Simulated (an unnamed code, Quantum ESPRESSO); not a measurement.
# Screening and band shifts of 2H-NbSSe, 1 layer, part 6 of 6

How does 2H-NbSSe, 1 layer respond to a gate-like field without added charge?

Quantum ESPRESSO 7.5; plane-wave DFT, PBE, GBRV ultrasoft pseudopotentials; geometry and cross-check by the unnamed code with PAW datasets.

So far. Step 14 (Valence density): The density integrates to 25.000 electrons, as the 25 of the input ask. Step 19 (Cross-check with the unnamed code: field 0.1 V/Å): At 0.1 V/Å the unnamed code's dipole is 0.0170 e Å against 0.0171 from pw.x.

## 22. Ground state, with ecutwfc = 26, ecutrho = 130, smearing = mp and degauss = 0.01

How much does a setting matter? One run is repeated with a change.

Level of this step: plane-wave DFT, PBE, GBRV ultrasoft pseudopotentials (Quantum ESPRESSO 7.5).

Input file f1.w0.in:

```
&control
  prefix = 'f1.w0'
  outdir = './out'
  pseudo_dir = './pseudo'
  calculation = 'scf'
  tprnfor = .true.
  tefield = .true.
  dipfield = .true.
/
&system
  ibrav = 0
  nat = 3
  ntyp = 3
  ecutwfc = 26
  ecutrho = 130
  occupations = 'smearing'
  smearing = 'mp'
  degauss = 0.01
  edir = 3
  emaxpos = 0.97
  eopreg = 0.04
  eamp = 0.00194469
/
&electrons
  conv_thr = 1e-09
  mixing_beta = 0.4
  electron_maxstep = 120
  mixing_mode = 'plain'
/
ATOMIC_SPECIES
  Se  78.9710  se_pbe_v1.uspp.F.UPF
  Nb  92.9064  nb_pbe_v1.uspp.F.UPF
  S   32.0600  s_pbe_v1.4.uspp.F.UPF
CELL_PARAMETERS angstrom
  3.41345763482498 0.00000000000000 0.00000000000000
  -1.70672881741249 2.95614102650038 -0.00000000000000
  0.00000000000000 0.00000000000000 20.46277376840000
ATOMIC_POSITIONS crystal
  Se  0.333333333333 0.666666666667 0.420987369232
  Nb  0.000000000000 -0.000000000000 0.505628344358
  S   0.333333333333 0.666666666667 0.578932710610
K_POINTS automatic
  12 12 1 0 0 0
```

Run with:

```bash
$ OMP_NUM_THREADS=1 mpirun -n 4 pw.x -nk 4 -in f1.w0.in > f1.w0.out
```

The log of the run:

```text
[banner, memory and clock lines left out]
Program PWSCF v.7.5 starts
[citation notice left out]

[...]
bravais-lattice index     =            0
     lattice parameter (alat)  =       6.4505  a.u.
     unit-cell volume          =    1393.4159 (a.u.)^3
     number of atoms/cell      =            3
     number of atomic types    =            3
     number of electrons       =        25.00
     number of Kohn-Sham states=           17
     kinetic-energy cutoff     =      26.0000  Ry
     charge density cutoff     =     130.0000  Ry
     scf convergence threshold =      1.0E-09
     mixing beta               =       0.4000
     number of iterations used =            8  plain     mixing
     Exchange-correlation=  SLA  PW   PBX  PBC
                           (   1   4   3   4   0   0   0)

[...]
PseudoPot. # 1 for Se read from file:
     ./pseudo/se_pbe_v1.uspp.F.UPF
     Pseudo is Ultrasoft + core correction, Zval =  6.0
     Generated by new atomic code, or converted to UPF format
     Using radial grid of  877 points,  6 beta functions with:
                l(1) =   0
                l(2) =   0
                l(3) =   1
                l(4) =   1
                l(5) =   2
                l(6) =   2
     Q(r) pseudized with  8 coefficients,  rinner =    1.300   1.300   1.300
                                                       1.300   1.300

     PseudoPot. # 2 for Nb read from file:
     ./pseudo/nb_pbe_v1.uspp.F.UPF
     Pseudo is Ultrasoft + core correction, Zval = 13.0
     Generated by new atomic code, or converted to UPF format
     Using radial grid of  887 points,  6 beta functions with:
                l(1) =   0
                l(2) =   0
                l(3) =   1
                l(4) =   1
                l(5) =   2
                l(6) =   2
     Q(r) pseudized with  6 coefficients,  rinner =    1.000   1.000   1.000
                                                       1.000   1.000

     PseudoPot. # 3 for S  read from file:
     ./pseudo/s_pbe_v1.4.uspp.F.UPF
     Pseudo is Ultrasoft + core correction, Zval =  6.0
     Generated by new atomic code, or converted to UPF format
     Using radial grid of  907 points,  6 beta functions with:
                l(1) =   0
                l(2) =   0
                l(3) =   1
                l(4) =   1
                l(5) =   2
                l(6) =   2
     Q(r) pseudized with  8 coefficients,  rinner =    1.300   1.300   1.300
                                                       1.300   1.300

     atomic species   valence    mass     pseudopotential
     Se                6.00    78.97100     Se( 1.00)
     Nb               13.00    92.90640     Nb( 1.00)
     S                 6.00    32.06000     S ( 1.00)

     No symmetry found

[...]
number of k points=    74  Methfessel-Paxton smearing, width (Ry)=  0.0100
[...]
Dense  grid:    34803 G-vectors     FFT dimensions: (  24,  24, 144)

     Smooth grid:    25073 G-vectors     FFT dimensions: (  24,  24, 125)

     Initial potential from superposition of free atoms

     starting charge      24.9972, renormalised to      25.0000

     negative rho (up, down):  1.971E-02 0.000E+00

     Adding external electric field

     Computed dipole along edir(3) :
        Dipole                0.0001 Ry au,          0.0004 Debye
        Dipole field          0.0000 Ry au,

        E field amplitude [Ha a.u.]:  1.9447E-03
        Potential amp.        0.1443 Ry
        Total length         37.1223 bohr

     Starting wfcs are   21 randomized atomic wfcs

     Self-consistent Calculation

     iteration #  1     ecut=    26.00 Ry     beta= 0.40
     Davidson diagonalization with overlap
     ethr =  1.00E-02,  avg # of iterations =  2.2

     negative rho (up, down):  1.954E-02 0.000E+00

     Adding external electric field

     Computed dipole along edir(3) :
        Dipole                0.1147 Ry au,          0.2914 Debye
        Dipole field          0.0010 Ry au,

        E field amplitude [Ha a.u.]:  1.9447E-03
        Potential amp.        0.0676 Ry
        Total length         37.1223 bohr

     total energy              =    -185.68860998 Ry
     estimated scf accuracy    <       0.46604501 Ry

     iteration #  2     ecut=    26.00 Ry     beta= 0.40
[...]
negative rho (up, down):  2.044E-02 0.000E+00

[...]
Dipole               -0.1859 Ry au,         -0.4726 Debye
[...]
E field amplitude [Ha a.u.]:  1.9447E-03
[...]
total energy              =    -185.65342135 Ry
     estimated scf accuracy    <       1.18438176 Ry

     iteration #  3     ecut=    26.00 Ry     beta= 0.40
[...]
negative rho (up, down):  2.029E-02 0.000E+00

[...]
Dipole                0.1070 Ry au,          0.2720 Debye
[...]
E field amplitude [Ha a.u.]:  1.9447E-03
[...]
total energy              =    -185.81373093 Ry
     estimated scf accuracy    <       0.24011864 Ry

     iteration #  4     ecut=    26.00 Ry     beta= 0.40
[...]
negative rho (up, down):  2.028E-02 0.000E+00

[...]
Dipole                0.0257 Ry au,          0.0653 Debye
[...]
E field amplitude [Ha a.u.]:  1.9447E-03
[...]
total energy              =    -185.83385923 Ry
     estimated scf accuracy    <       0.05973572 Ry

     iteration #  5     ecut=    26.00 Ry     beta= 0.40
[...]
negative rho (up, down):  2.034E-02 0.000E+00

[...]
Dipole                0.0261 Ry au,          0.0664 Debye
[...]
E field amplitude [Ha a.u.]:  1.9447E-03
[...]
total energy              =    -185.83901910 Ry
     estimated scf accuracy    <       0.00220423 Ry

     iteration #  6     ecut=    26.00 Ry     beta= 0.40
[...]
negative rho (up, down):  2.037E-02 0.000E+00

[...]
Dipole                0.0342 Ry au,          0.0868 Debye
[...]
E field amplitude [Ha a.u.]:  1.9447E-03
[...]
total energy              =    -185.83934937 Ry
     estimated scf accuracy    <       0.00035914 Ry

[...]
iteration #  9     ecut=    26.00 Ry     beta= 0.40
[...]
negative rho (up, down):  2.038E-02 0.000E+00

[...]
Dipole                0.0322 Ry au,          0.0819 Debye
[...]
E field amplitude [Ha a.u.]:  1.9447E-03
[...]
total energy              =    -185.83938815 Ry
     estimated scf accuracy    <       0.00000204 Ry

     iteration # 10     ecut=    26.00 Ry     beta= 0.40
[...]
negative rho (up, down):  2.038E-02 0.000E+00

[...]
Dipole                0.0322 Ry au,          0.0820 Debye
[...]
E field amplitude [Ha a.u.]:  1.9447E-03
[...]
total energy              =    -185.83938843 Ry
     estimated scf accuracy    <       0.00000007 Ry

     iteration # 11     ecut=    26.00 Ry     beta= 0.40
[...]
negative rho (up, down):  2.038E-02 0.000E+00

[...]
Dipole                0.0322 Ry au,          0.0819 Debye
[...]
E field amplitude [Ha a.u.]:  1.9447E-03
[...]
total energy              =    -185.83938844 Ry
     estimated scf accuracy    <          2.4E-09 Ry

     iteration # 12     ecut=    26.00 Ry     beta= 0.40
[...]
negative rho (up, down):  2.038E-02 0.000E+00

[...]
Dipole                0.0323 Ry au,          0.0820 Debye
[...]
E field amplitude [Ha a.u.]:  1.9447E-03
[...]
End of self-consistent calculation

          k = 0.0000 0.0000 0.0000 (  3111 PWs)   bands (ev):

   -56.3096 -32.3913 -32.2567 -32.2567 -14.8224 -13.6879  -6.2009  -3.6286
    -3.6286  -2.7120  -2.1668  -2.1668  -0.4252   1.6681   1.6681   1.8873
     1.8873

          k = 0.0000 0.0962 0.0000 (  3111 PWs)   bands (ev):

   -56.3079 -32.3866 -32.2774 -32.2612 -14.7412 -13.6575  -6.0996  -3.8693
    -3.5798  -2.9171  -2.2781  -2.1256  -0.5085   1.4891   1.7096   1.7801
     1.8548

[...]
the Fermi energy is    -1.2680 ev

!    total energy              =    -185.83938844 Ry
     estimated scf accuracy    <          3.6E-10 Ry
     smearing contrib. (-TS)   =      -0.00013768 Ry
     internal energy E=F+TS    =    -185.83925076 Ry

     The total energy is F=E-TS. E is the sum of the following terms:
     one-electron contribution =    -905.53808995 Ry
     hartree contribution      =     453.20711790 Ry
     xc contribution           =     -56.55989691 Ry
     ewald contribution        =     323.05173434 Ry
     electric field correction =      -0.00011615 Ry

     convergence has been achieved in  12 iterations

     negative rho (up, down):  2.038E-02 0.000E+00

     Forces acting on atoms (cartesian axes, Ry/au):

     atom    1 type  1   force =    -0.00000001    0.00000002    0.00036151
     atom    2 type  2   force =     0.00000003    0.00000001   -0.00043949
     atom    3 type  3   force =    -0.00000003   -0.00000003    0.00007798

     Total force =     0.000574     Total SCF correction =     0.000078
     SCF correction compared to forces is large: reduce conv_thr to get better values

[...]
```

The changed values were drawn from a wide range, not chosen for quality; the comparison shows what they did here together.

Beside the run it was changed from:

```csv
quantity,this run,unchanged run,difference
dipole along the normal (e·Å),0.01707,0.01707,0
free energy (eV),-2528.474,-2528.562,0.088
SCF iterations,12,8,
```

The free energy moves by +29 meV an atom.

This run starts from superposed atoms, the unchanged one from a saved density, so their iteration counts don't compare.

The physical values in this table stay within 0.05 %.

## 23. Self-consistent run, with degaus = 40

Another try, with an input changed as a hurried user might.

Input file f1.bad.in:

```
&control
  prefix = 'f1.bad'
  outdir = './out'
  pseudo_dir = './pseudo'
  calculation = 'scf'
  tprnfor = .true.
  tefield = .true.
  dipfield = .true.
/
&system
  ibrav = 0
  nat = 3
  ntyp = 3
  ecutwfc = 40
  ecutrho = 200
  occupations = 'smearing'
  smearing = 'fd'
  degauss = 0.004
  edir = 3
  emaxpos = 0.97
  eopreg = 0.04
  eamp = 0.00194469
  degaus = 40
/
&electrons
  conv_thr = 1e-09
  mixing_beta = 0.4
  electron_maxstep = 75
  mixing_mode = 'plain'
/
ATOMIC_SPECIES
  Se  78.9710  se_pbe_v1.uspp.F.UPF
  Nb  92.9064  nb_pbe_v1.uspp.F.UPF
  S   32.0600  s_pbe_v1.4.uspp.F.UPF
CELL_PARAMETERS angstrom
  3.41345763482498 0.00000000000000 0.00000000000000
  -1.70672881741249 2.95614102650038 -0.00000000000000
  0.00000000000000 0.00000000000000 20.46277376840000
ATOMIC_POSITIONS crystal
  Se  0.333333333333 0.666666666667 0.420987369232
  Nb  0.000000000000 -0.000000000000 0.505628344358
  S   0.333333333333 0.666666666667 0.578932710610
K_POINTS automatic
  12 12 1 0 0 0
```

Run with:

```bash
$ OMP_NUM_THREADS=1 mpirun -n 4 pw.x -nk 4 -in f1.bad.in > f1.bad.out
```

The log of the run:

```text
[banner, memory and clock lines left out]
Program PWSCF v.7.5 starts

          URL

 %%%%%%%%%%%%%%%%%%%%%%%%%%%%%%%%%%%%%%%%%%%%%%%%%%%%%%%%%%%%%%%%%%%%%%%%%%%%%%
     Error in routine  read_namelists (1):
      bad line in namelist &system: "  degaus = 40" (error could be in the previous line)
 %%%%%%%%%%%%%%%%%%%%%%%%%%%%%%%%%%%%%%%%%%%%%%%%%%%%%%%%%%%%%%%%%%%%%%%%%%%%%%

     stopping ...
[the rest left out]
```

The program refused the input before any cycle.

The program's message: “Error in routine  read_namelists (1): bad line in namelist &system: "  degaus = 40" (error could be in the previous line)”

A key was misspelt on purpose.

The message: “read_namelists (1): bad line in namelist &system: " degaus = 40" (error could be in the previous line)”. The namelist reader stops at a key that the namelist doesn't hold; the line has to be put right or, where the proper key already stands in the input, deleted.

## 24. A check by hand

α = Δp/E = (0.01707 − (-0.01268)) e Å / 0.1 V/Å = 0.2975 e Å²/V; times e/(4πε₀) = 14.40 V Å this is 4.284 Å³. With A = 10.091 Å², 4πα/A = 5.335 Å.

## 25. Summary of results

- polarisability along the normal, a cell: 4.28 Å³
- sheet polarisability 4πα/A: 5.34 Å
- dipole without a field: -0.0127 e·Å

In words: The sheet answers a field with a polarisability of 4.28 Å³ a cell, or 4πα/A = 5.34 Å (PBE, GBRV ultrasoft). In pw.x the dipole follows the field linearly over the range tried. A perfect conductor 5.34 Å thick would screen alike; the outer atoms lie 3.23 Å apart. At 0.1 V/Å the sheet takes 0.534 eV off the potential drop. Quantum ESPRESSO and the unnamed code give 4.284 and 4.280 Å³ for the polarisability (pw.x from 0 and 0.1 V/Å, the unnamed code from ±0.1 V/Å), which agree. The ions stay at their zero-field places, so this is the electrons' response alone. Without a field the sheet has no gap. Spin-orbit coupling is left out; depending on the atoms that carry the levels of interest, it can split and shift them by tens to hundreds of meV. The runs have no spin polarisation although the electron count is odd.

[Logs are printed without paths, hosts, clocks, repeated set-up lines and the standing remarks that a program may print on its own settings, such as how far it seeks lower states.]

[Hosts, paths, dates, database ids (printed as entryN), source tags and the programs' standing remarks are cut or masked in the printed files.]

[Maps of the electrostatic potential energy from the unnamed code leave out the sawtooth potential of an applied field or a dipole correction, so their vacuum need not be flat; planar profiles and work functions include it.]
